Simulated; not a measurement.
## The Nb2NOS MXene monolayer between two gates

Aim: charge, voltage and capacitance of the Nb2NOS MXene monolayer in a field-effect set-up.

Method: plane-wave DFT, PBE-D3(BJ), built-in PAW.

### 1. Set-up

The cell holds 5 atoms: 1 S, 2 Nb, 1 N and 1 O. Its edges and angles: a = 3.079 Å, b = 3.079 Å, c = 41.809 Å, α = 90.0°, β = 90.0°, γ = 120.0°. Vacuum lies along c.

As a file:

```cif
data_structure
_symmetry_space_group_name_H-M 'P 1'
_symmetry_Int_Tables_number 1
_cell_length_a 3.0791
_cell_length_b 3.0791
_cell_length_c 41.8086
_cell_angle_alpha 90.000
_cell_angle_beta 90.000
_cell_angle_gamma 120.000
_cell_volume 343.27
loop_
_atom_site_label
_atom_site_type_symbol
_atom_site_fract_x
_atom_site_fract_y
_atom_site_fract_z
_atom_site_occupancy
S1 S 0.33333 0.66667 0.43532 1
Nb2 Nb 0.66667 0.33333 0.47824 1
N3 N 0.00000 0.00000 0.50730 1
Nb4 Nb 0.33333 0.66667 0.53636 1
O5 O 0.66667 0.33333 0.56468 1
```

### 2. Relaxing the slab

The starting cell is a guess, so the in-plane lattice and the atoms are relaxed first, with the slab cut off from its images along the normal.

input.yaml

```yaml
crystal:
  lattice:
    - [3.079076, 0.0, 0.0]
    - [-1.539538, 2.6665580362, 0.0]
    - [0.0, 0.0, 41.8085715111]
  atoms:
    - { symbol: S, position: [0.3333333333, 0.6666666667, 0.4353174323] }
    - { symbol: Nb, position: [0.6666666667, 0.3333333333, 0.4782406484], spin: 1.0 }
    - { symbol: "N", position: [0.0, 0.0, 0.5072997937] }
    - { symbol: Nb, position: [0.3333333333, 0.6666666667, 0.5363589391], spin: 1.0 }
    - { symbol: O, position: [0.6666666667, 0.3333333333, 0.5646825677] }
  periodic: [true, true, false]
magnetization:
  spin_polarized: true
kpoints:
  mp_grid: { grid: [12, 12, 1] }
hamiltonian:
  xc: pbe
  dispersion: d3bj
scf:
  occupations: { method: fermi_dirac, width: 0.05 }
  convergence: { dr2_threshold: 1.0e-09 }
relax:
  f_tol: 0.004
  max_steps: 90
  cell: {}
output:
  write_potential: true
  write_density: true
  volumetric_format: npy
```

The run is started by

```
dft run input.yaml --threads 4 --pin off --max-ram 12288MiB --backend cpu --events-out ev --progress --plain --runs-dir out
```

Numbers of over 12 decimals in the logs are rounded to 6 here.

What it wrote:

```text
Warning: relax.cell: scf.convergence.dr2_threshold = 1e-9 eV is looser than the 2.10593638262e-10 eV advised for a relaxation that steers and ends on the stress (1e-10 eV for each atom of the cell: 5, times the square of relax.cell.stress_2d_tol = 0.05 N/m over 15.4 Å (the atoms' height at the walk's start and 5 Å past either face), 3.245e-2 GPa, over a crystal's default 0.05). What an SCF threshold leaves in a stress goes as its square root, and in the free energy as the threshold itself, and one threshold admits the most on a small cell: [figures from the program's tests cut] Set scf.convergence.dr2_threshold to 2.10593638262e-10 eV or tighter. [rest of the remark cut]
Engine: dft, aarch64-unknown-linux-gnu
Pseudopotentials: kind: paw
Pseudopotential: S, paw, valence charge 6, recommended cutoff 420 eV (normal), S.paw
Pseudopotential: Nb, paw, valence charge 13, recommended cutoff 420 eV (normal), Nb.paw
Pseudopotential: N, paw, valence charge 5, recommended cutoff 420 eV (normal), N.paw
Pseudopotential: O, paw, valence charge 6, recommended cutoff 420 eV (normal), O.paw
Functional definition: PBE
  parameter kappa = 0.804
  parameter beta = 0.066725
  exchange = pbe_x(kappa = kappa, mu = beta*pi^2/3)
  correlation = pbe_c(beta = beta)
Crystal: 5 atoms, lattice volume = 343.271 Å³
Basis set: ecut = 420 eV, 6691 PW (Γ), exchange–correlation on 48×48×576 points (8 copies of the dense FFT grid, shifted against one another)
Bands: 28, of which v1, the nominal top of the filled ones, is band 22 counted from 1 (21 counted from 0)
Symmetry: 6 space group operations
Space group: P3m1 (ITA 156), of the structure as read, at distance tolerance 7.0e-5 Å
Magnetic group: BNS 156.49 (UNI 1279), of the structure as read, at distance tolerance 7.0e-5 Å
k-points: 19 of 144 (time reversal used)
Non-local potential: S, projectors of the file, l = 0: 2, l = 1: 2, l = 2: 2
Non-local potential: Nb, projectors of the file, l = 0: 3, l = 1: 2, l = 2: 2, l = 3: 1
Non-local potential: N, projectors of the file, l = 0: 2, l = 1: 2, l = 2: 1
Non-local potential: O, projectors of the file, l = 0: 2, l = 1: 2, l = 2: 1
PAW form: soft (Blöchl's): semilocal exchange-correlation on the pseudo side does not see the compensation charge
PAW one-centre angular grid: S, 110 points (default); XC on 64 Gauss nodes
PAW one-centre angular grid: Nb, 590 points (default); XC on 64 Gauss nodes
PAW one-centre angular grid: N, 110 points (default); XC on 64 Gauss nodes
PAW one-centre angular grid: O, 110 points (default); XC on 64 Gauss nodes
Initial density: superposition of atomic densities (neutral atoms: chi_scale 0, normalization atom)
Starting moments: Σ|m| = 2 μB on 2 of 5 sites
Initial wavefunctions: pseudopotential atomic-orbital guess
Functional: x = pbe(κ = 0.804, μ = 0.219515), c = pbe(β = 0.066725)
SCF iter   1: F=—  HF=-10968.087872 eV  |F-HF|=—  |Δ(HF+E_count)|=         —  Δρ=3.80e-2 (↑3.80e-2 ↓3.39e-2)  dr2=2.24e1  dr2_m=1.51e-1  M=0.654 μB ∫|m|=0.834 μB  β_m=0.30  ethr=3.10e-3  ⟨swp⟩=16.5  Hψ=9204  notcnv=0
Mixer restart at iter 1: flushing history
preconditioner: auto → LDOS  [metal: Δε(μ)=0.023 eV  Ē_g=10.500 eV  σ=0.050 eV  W_gap=0.11  n_scr=24 (ndim 8)  ℏωp=10.4 eV  f_vac=0.783  D(μ)=2.21/eV (n_scr^D=14)]
spin=Collinear: LDOS preconditioning applied to the charge; magnetization (m = ρ↑ − ρ↓) channel mixes plain (no charge-response kernel on spin).
SCF iter   2: F=—  HF=-10964.967448 eV  |F-HF|=—  |Δ(HF+E_count)|=    3.12e0  Δρ=2.26e-2 (↑2.26e-2 ↓1.93e-2)  dr2=7.90e0  dr2_m=9.74e-2  M=0.474 μB ∫|m|=0.682 μB  β_m=0.51  ethr=3.10e-3  ⟨swp⟩=4.8  Hψ=3149  notcnv=0  defer=25
SCF iter   3: F=—  HF=-10963.883788 eV  |F-HF|=—  |Δ(HF+E_count)|=    1.08e0  Δρ=4.83e-3 (↑4.83e-3 ↓4.78e-3)  dr2=1.60e-1  dr2_m=1.71e-2  M=0.201 μB ∫|m|=0.375 μB  β_m=0.63  ethr=3.10e-3  ⟨swp⟩=4.4  Hψ=3338  notcnv=0  defer=23
SCF iter   4: F=—  HF=-10963.968527 eV  |F-HF|=—  |Δ(HF+E_count)|=         —  Δρ=2.65e-3 (↑2.65e-3 ↓2.06e-3)  dr2=2.37e-2  dr2_m=1.26e-2  M=0.035 μB ∫|m|=0.116 μB  β_m=0.63  ethr=3.72e-4  ⟨swp⟩=3.9  Hψ=2861  notcnv=0  defer=21
SCF iter   5: F=—  HF=-10963.970940 eV  |F-HF|=—  |Δ(HF+E_count)|=   2.41e-3  Δρ=1.00e-3 (↑1.00e-3 ↓7.23e-4)  dr2=2.72e-3  dr2_m=2.15e-3  M=0.014 μB ∫|m|=0.057 μB  β_m=0.75  ethr=5.51e-5  ⟨swp⟩=3.3  Hψ=2306  notcnv=0  defer=21
SCF iter   6: F=—  HF=-10963.971681 eV  |F-HF|=—  |Δ(HF+E_count)|=   7.42e-4  Δρ=2.61e-4 (↑2.39e-4 ↓2.61e-4)  dr2=3.89e-4  dr2_m=1.49e-4  M=0.003 μB ∫|m|=0.018 μB  β_m=0.77  ethr=6.31e-6  ⟨swp⟩=3.2  Hψ=2328  notcnv=0  defer=21
SCF iter   7: F=—  HF=-10963.971739 eV  |F-HF|=—  |Δ(HF+E_count)|=   5.78e-5  Δρ=1.12e-4 (↑7.56e-5 ↓1.12e-4)  dr2=1.31e-4  dr2_m=1.79e-5  M=0.000 μB ∫|m|=0.006 μB  β_m=0.73  ethr=9.05e-7  ⟨swp⟩=3.8  Hψ=2573  notcnv=0  defer=21
SCF iter   8: F=—  HF=-10963.971733 eV  |F-HF|=—  |Δ(HF+E_count)|=   5.78e-6  Δρ=3.26e-5 (↑2.62e-5 ↓3.26e-5)  dr2=7.70e-6  dr2_m=2.22e-6  M=0.000 μB ∫|m|=0.002 μB  β_m=0.82  ethr=3.05e-7  ⟨swp⟩=3.3  Hψ=1991  notcnv=0  defer=21
SCF iter   9: F=—  HF=-10963.971724 eV  |F-HF|=—  |Δ(HF+E_count)|=   9.59e-6  Δρ=1.26e-5 (↑1.07e-5 ↓1.26e-5)  dr2=1.46e-6  dr2_m=1.26e-7  M=0.000 μB ∫|m|=0.000 μB  β_m=0.75  ethr=1.79e-8  ⟨swp⟩=3.3  Hψ=2390  notcnv=0  defer=21
SCF iter  10: F=—  HF=-10963.971724 eV  |F-HF|=—  |Δ(HF+E_count)|=   2.29e-7  Δρ=2.73e-6 (↑2.73e-6 ↓2.37e-6)  dr2=3.00e-8  dr2_m=1.26e-8  M=-0.000 μB ∫|m|=0.000 μB  β_m=0.81  ethr=3.38e-9  ⟨swp⟩=3.1  Hψ=2073  notcnv=0  defer=21
SCF iter  11: F=—  HF=-10963.971724 eV  |F-HF|=—  |Δ(HF+E_count)|=   1.15e-7  Δρ=7.09e-7 (↑5.67e-7 ↓7.09e-7)  dr2=4.41e-9  dr2_m=5.44e-10  M=-0.000 μB ∫|m|=0.000 μB  β_m=0.82  ethr=6.97e-11  ⟨swp⟩=3.8  Hψ=2788  notcnv=0  defer=21
SCF iter  12: F=—  HF=-10963.971724 eV  |F-HF|=—  |Δ(HF+E_count)|=   2.36e-8  Δρ=2.29e-7 (↑2.29e-7 ↓1.89e-7)  dr2=5.09e-10  dr2_m=8.69e-11  M=-0.000 μB ∫|m|=0.000 μB  β_m=0.79  ethr=1.03e-11  ⟨swp⟩=3.3  Hψ=2418  notcnv=0  defer=21
SCF iter  13: F=-10963.971724 eV  HF=-10963.971724 eV  |F-HF|=9.09e-11  |Δ(HF+E_count)|=  4.78e-10  Δρ=5.79e-8 (↑5.55e-8 ↓5.79e-8)  dr2=5.63e-12  dr2_m=8.30e-12  M=-0.000 μB ∫|m|=0.000 μB  ethr=1.18e-12  ⟨swp⟩=8.6  Hψ=8683  notcnv=0
[...]
relax step   7: F+E_penalty+E_count = -10964.33820831 eV  Δ(F+E_penalty+E_count) = -1.286e-2 eV  max|allowed force component| = 1.068e-3 eV/Å  Δτ_max = 0.0000 Å  P = +0.265 N/m  Ω = 366.064 Å³  fix = [c, alpha, beta]  reactions: c +0.000 N/m  stress off target by 2.65e-1 N/m on what of the cell is left free  SCF on the basis re-selected at this cell (its energy is not comparable with the rows above)  (9 SCF iters)
[...]
relax step   8: F+E_penalty+E_count = -10964.33811317 eV  Δ(F+E_penalty+E_count) = +9.514e-5 eV  max|allowed force component| = 1.650e-3 eV/Å  Δτ_max = 0.0019 Å  P = +0.011 N/m  Ω = 366.654 Å³  energy of the carried Pulay correction = -2.147e-4 eV  fix = [c, alpha, beta]  reactions: c +0.000 N/m  (10 SCF iters, accepted)
iter 1 solved again at ethr=2.29e-7 eV; its pass at ethr=3.10e-3 eV (dr2=9.84e-5 eV) is discarded
SCF iter   1: F=—  HF=-10964.338156 eV  |F-HF|=—  |Δ(HF+E_count)|=         —  Δρ=6.48e-6 (↑6.47e-6 ↓6.48e-6)  dr2=2.54e-8  dr2_m=4.70e-12  M=-0.000 μB ∫|m|=0.000 μB  β_m=0.65  ethr=2.29e-7  ⟨swp⟩=7.1  Hψ=14922  notcnv=0
eigensolver tolerance schedule: the retry pair's looser diagonalisation over-reported the residual by 3875.45 of it (diagonalisation noise at 0.40 of the residual, at the tolerance the schedule requests for it); recorded, not acted on — ethr = c·dr2/N_el stays at c = 1.0e-1
preconditioner: auto → Resta (q_TF=auto, 1.909 Å⁻¹)  ε∞=2.2  [insulator: Δε(μ)=0.163 eV  Ē_g=9.159 eV  σ=0.050 eV  W_gap=0.62  n_scr=24 (ndim 8)  ℏωp=10.1 eV  f_vac=0.799  D(μ)=1.13/eV (n_scr^D=8)  ε∞_Penn≈2.2  vacuum switching on, ρ_ref=6.1e-3 e/Å³]
spin=Collinear: Resta preconditioning applied to the charge; magnetization (m = ρ↑ − ρ↓) channel mixes plain (no charge-response kernel on spin).
SCF iter   2: F=—  HF=-10964.338305 eV  |F-HF|=—  |Δ(HF+E_count)|=   1.49e-4  Δρ=2.37e-6 (↑2.37e-6 ↓2.37e-6)  dr2=1.99e-8  dr2_m=1.36e-12  M=-0.000 μB ∫|m|=0.000 μB  β_m=0.49  ethr=5.90e-11  ⟨swp⟩=5.8  Hψ=4352  notcnv=0
SCF iter   3: F=—  HF=-10964.338325 eV  |F-HF|=—  |Δ(HF+E_count)|=   1.99e-5  Δρ=1.62e-6 (↑1.62e-6 ↓1.62e-6)  dr2=1.58e-8  dr2_m=7.67e-13  M=-0.000 μB ∫|m|=0.000 μB  β_m=0.46  ethr=4.64e-11  ⟨swp⟩=3.6  Hψ=1998  notcnv=0
SCF iter   4: F=—  HF=-10964.338346 eV  |F-HF|=—  |Δ(HF+E_count)|=   2.10e-5  Δρ=7.47e-7 (↑7.44e-7 ↓7.47e-7)  dr2=1.54e-8  dr2_m=2.87e-13  M=-0.000 μB ∫|m|=0.000 μB  β_m=0.37  ethr=3.67e-11  ⟨swp⟩=2.8  Hψ=1597  notcnv=0
SCF iter   5: F=—  HF=-10964.338351 eV  |F-HF|=—  |Δ(HF+E_count)|=   5.12e-6  Δρ=3.77e-7 (↑3.75e-7 ↓3.77e-7)  dr2=2.07e-9  dr2_m=1.22e-13  M=-0.000 μB ∫|m|=0.000 μB  β_m=0.37  ethr=3.58e-11  ⟨swp⟩=1.8  Hψ=1261  notcnv=0
SCF iter   6: F=-10964.338355 eV  HF=-10964.338354 eV  |F-HF|=5.65e-7  |Δ(HF+E_count)|=   3.18e-6  Δρ=1.26e-7 (↑1.24e-7 ↓1.26e-7)  dr2=4.13e-10  dr2_m=6.39e-14  M=-0.000 μB ∫|m|=0.000 μB  ethr=2.33e-12  ⟨swp⟩=13.6  Hψ=9592  notcnv=0
the starting moments were not kept: the SCF closed with an absolute magnetisation of 3.8e-7 μB, where they sum to 2 μB in size (2 sites). That is at most 0.1 of that sum. Measured as dr2_m measures the in/out step, that magnetisation stands 1.8e-14 eV from none, at or under the dr2_threshold of 1.0e-9 eV: it is no larger than a step whose dr2_m would equal this threshold.
SCF 9 converged in 6 iterations: F = -10964.338355 eV  dr2 = 4.13e-10
relax step   9: F+E_penalty+E_count = -10964.33835472 eV  Δ(F+E_penalty+E_count) = -2.416e-4 eV  max|allowed force component| = 1.648e-3 eV/Å  Δτ_max = 0.0000 Å  P = +0.013 N/m  Ω = 366.654 Å³  fix = [c, alpha, beta]  reactions: c +0.000 N/m  stress off target by 1.28e-2 N/m on what of the cell is left free  SCF on the basis re-selected at this cell (its energy is not comparable with the rows above)  (6 SCF iters)
basis re-selected at this cell: Δ(F+E_penalty+E_count) = -2.416e-4 eV, ΔP = +0.002 N/m vs the last step (what re-selecting the basis moved, of the pressure what is left beyond the Pulay correction that the steps carried, after the strain that the cell walked since its last selection, with what the two solves' SCF thresholds leave and, on support functions, any second-order correction that the steps lacked; it is no m [...]
WARN: The output density's exchange-correlation potential varies sharply where the density is thin. Do not read a vacuum level from v_tot or v_xc, or from such a field of the output density. On a cell that repeats whose density bears no net charge and no dipole along the vacuum's axis use v_es (v_loc + v_h of the components); under efield.dipole_correction with no amplitude use v_es + v_field, which holds any externa [...]
SCF converged after 6 iterations
Magnetization: -0.0000 μB (21.5000 up, 21.5000 down)
Absolute magnetization: 0.0000 μB (∫|ρ↑−ρ↓|, with the PAW one-centre terms)
Spin contamination: 0.0000 ħ² per cell (⟨S²⟩ above its minimum at these occupations)
Per-site moments (μB) at R_I (Å): [(3.1277970336742125e-8, 1.015718), (-3.509634617783378e-8, 0.913806), (6.522948910583004e-8, 0.888680), (-5.823909957451038e-8, 0.871441), (4.2569041531005556e-8, 0.871441)]
Free energy (F): -10964.338355 eV
Harris-Foulkes:  -10964.338354 eV  (|F-HF|=5.65e-7)
Internal energy: -10964.328455 eV  (E = F + TS)
E sigma→0 (E₀):  -10964.333405 eV
Entropy (-TS):   -0.009900 eV (-1.980 meV/atom)
Fermi energy:    -5.401999 eV
--- Per-component energies (eV) ---
  E_band       = -1034.379381
  E_kinetic    = 1205.162288
  E_local      = -164301.126963  (includes V_loc(G=0)·N_el)
  E_nonlocal   = 357.468914
  E_hartree    = 81331.737452
  E_xc         = -584.380820
  E_vxc        = -687.044468  (∫ρ·V_xc dr)
  E_paw        = -7030.632484  (= ΣΔE_a)
  E_vpaw       = -272.316639  (= ΣTr[D̂ρ^β])
  E_aug_tail   = 0.002535  (compensation charges beyond the density's cutoff)
  E_ewald      = 78059.039732
  E_disp       = -1.599110  (pairwise vdW)
  E_smearing   = -0.009900  (= −TS)
  E_closure    = -0.000000  (closes the sum)
  Σ components = -10964.338355   (vs F -10964.338355, Δ=0.00e0)
--- Forces (eV/Å), atoms counted from 1 ---
  atom   1  S      0.00000000     0.00000000    -0.00164767
  atom   2  Nb     0.00000000    -0.00000000     0.00112122
  atom   3  N      0.00000000     0.00000000     0.00089974
  atom   4  Nb    -0.00000000    -0.00000000    -0.00116319
  atom   5  O      0.00000000    -0.00000000     0.00079292
  max |Σ_I F_I| component: 3.02e-6 eV/Å
--- 2D stress c σ (N/m, compression-positive) ---
        0.012838      -0.000000      -0.000000
       -0.000000       0.012838      -0.000000
       -0.000000      -0.000000       0.000000
  P = ½ c Tr σ = 0.0128 N/m
--- Band table (eV; the first three rows and the last of 38) ---
  k-point 0 ↑: bands = [... 18 lower, -6.8478, -6.8478, -6.5009, -6.5009, -6.0005, -4.3746, -4.3746, -4.1251, ... 2 higher]
  k-point 1 ↑: bands = [... 18 lower, -7.3539, -7.1708, -6.4592, -6.0690, -5.7426, -4.4790, -4.3063, -3.8599, ... 2 higher]
  k-point 2 ↑: bands = [... 18 lower, -7.7452, -7.3890, -6.8557, -5.6173, -5.2838, -4.4360, -3.9731, -3.5061, ... 2 higher]
  k-point 18 ↓: bands = [... 18 lower, -9.3552, -8.9498, -5.7999, -5.2327, -4.8424, -3.6308, -3.1821, -2.9411, ... 2 higher]
  the weakly bound empty levels are not read free of the cell's end (no_gap_told)
--- Relaxed structure (7 steps of the walk, 7 accepted, 2 SCFs on fresh bases) ---
  F+E_penalty+E_count = -10964.33835472 eV   max|allowed force component| = 1.648e-3 eV/Å   (the final SCF, on the basis selected at the relaxed cell)
  cell:  # Å, volume = 366.6539 Å³
    - [3.182220, 0, 0]
    - [-1.591110, 2.755883, 0]
    - [0, 0, 41.8085715111]
  atoms:
    - { symbol: S, position: [0.333333, 0.666667, 0.439494] }
    - { symbol: Nb, position: [0.666667, 0.333333, 0.478707] }
    - { symbol: N, position: [0, 0, 0.508311] }
    - { symbol: Nb, position: [0.333333, 0.666667, 0.535222] }
    - { symbol: O, position: [0.666667, 0.333333, 0.560165] }
```

Run time: 2.4 min. Hardware: 4 threads of Arm Neoverse V1, shared host; peak memory 0.9 GiB.

Relaxation path:

```tsv
step	energy less that of the first step (eV)	largest force component (eV/Å)	volume (Å³)
1	0.0000	1.5454	343.27
2	-0.3372	0.4633	363.44
3	-0.3515	0.2642	366.09
4	-0.3531	0.0798	366.49
5	-0.3535	0.0323	366.25
6	-0.3536	0.0008	366.06
7*	-0.3665	0.0011	366.06
8	-0.3664	0.0016	366.65
9*	-0.3666	0.0016	366.65
```

Relaxation steps marked * repeat the geometry before them on a plane-wave basis chosen anew for their cell, so energy and pressure can jump there.

Forces are held to the 6 operations that the run works with; a distortion that breaks them can't arise in this run.

```tsv
cell as run	before	after	change
a (Å)	3.079	3.182	+3.3 %
b (Å)	3.079	3.182	+3.3 %
```

The atoms that moved most (Å, along periodic axes as changes of fractional coordinates times the final cell, across vacuum about the mean position):

```tsv
atom	dx	dy	dz	length
O5	0.000	0.000	-0.189	0.189
S1	0.000	0.000	0.175	0.175
Nb4	0.000	0.000	-0.048	0.048
N3	0.000	0.000	0.042	0.042
Nb2	0.000	0.000	0.019	0.019
```

The relaxed structure:

```cif
data_structure
_symmetry_space_group_name_H-M 'P 1'
_symmetry_Int_Tables_number 1
_cell_length_a 3.1822
_cell_length_b 3.1822
_cell_length_c 41.8086
_cell_angle_alpha 90.000
_cell_angle_beta 90.000
_cell_angle_gamma 120.000
_cell_volume 366.65
loop_
_atom_site_label
_atom_site_type_symbol
_atom_site_fract_x
_atom_site_fract_y
_atom_site_fract_z
_atom_site_occupancy
S1 S 0.33333 0.66667 0.43949 1
Nb2 Nb 0.66667 0.33333 0.47871 1
N3 N 0.00000 0.00000 0.50831 1
Nb4 Nb 0.33333 0.66667 0.53522 1
O5 O 0.66667 0.33333 0.56017 1
```

This step gave:

```yaml
energy_at_zero_smearing: -10964.3334 eV
```

The lattice constant a goes from 3.079 to 3.182 Å.

[end of part 1 of 3]

[Logs are printed without paths, hosts, clocks, repeated set-up lines and the standing remarks that a program may print on its own settings, such as how far it seeks lower states.]

[Hosts, paths, dates, database ids (printed as entryN), source tags and the programs' standing remarks are cut or masked in the printed files.]

[Maps of the electrostatic potential energy from the program leave out the sawtooth potential of an applied field or a dipole correction, so their vacuum need not be flat; planar profiles and work functions include it.]
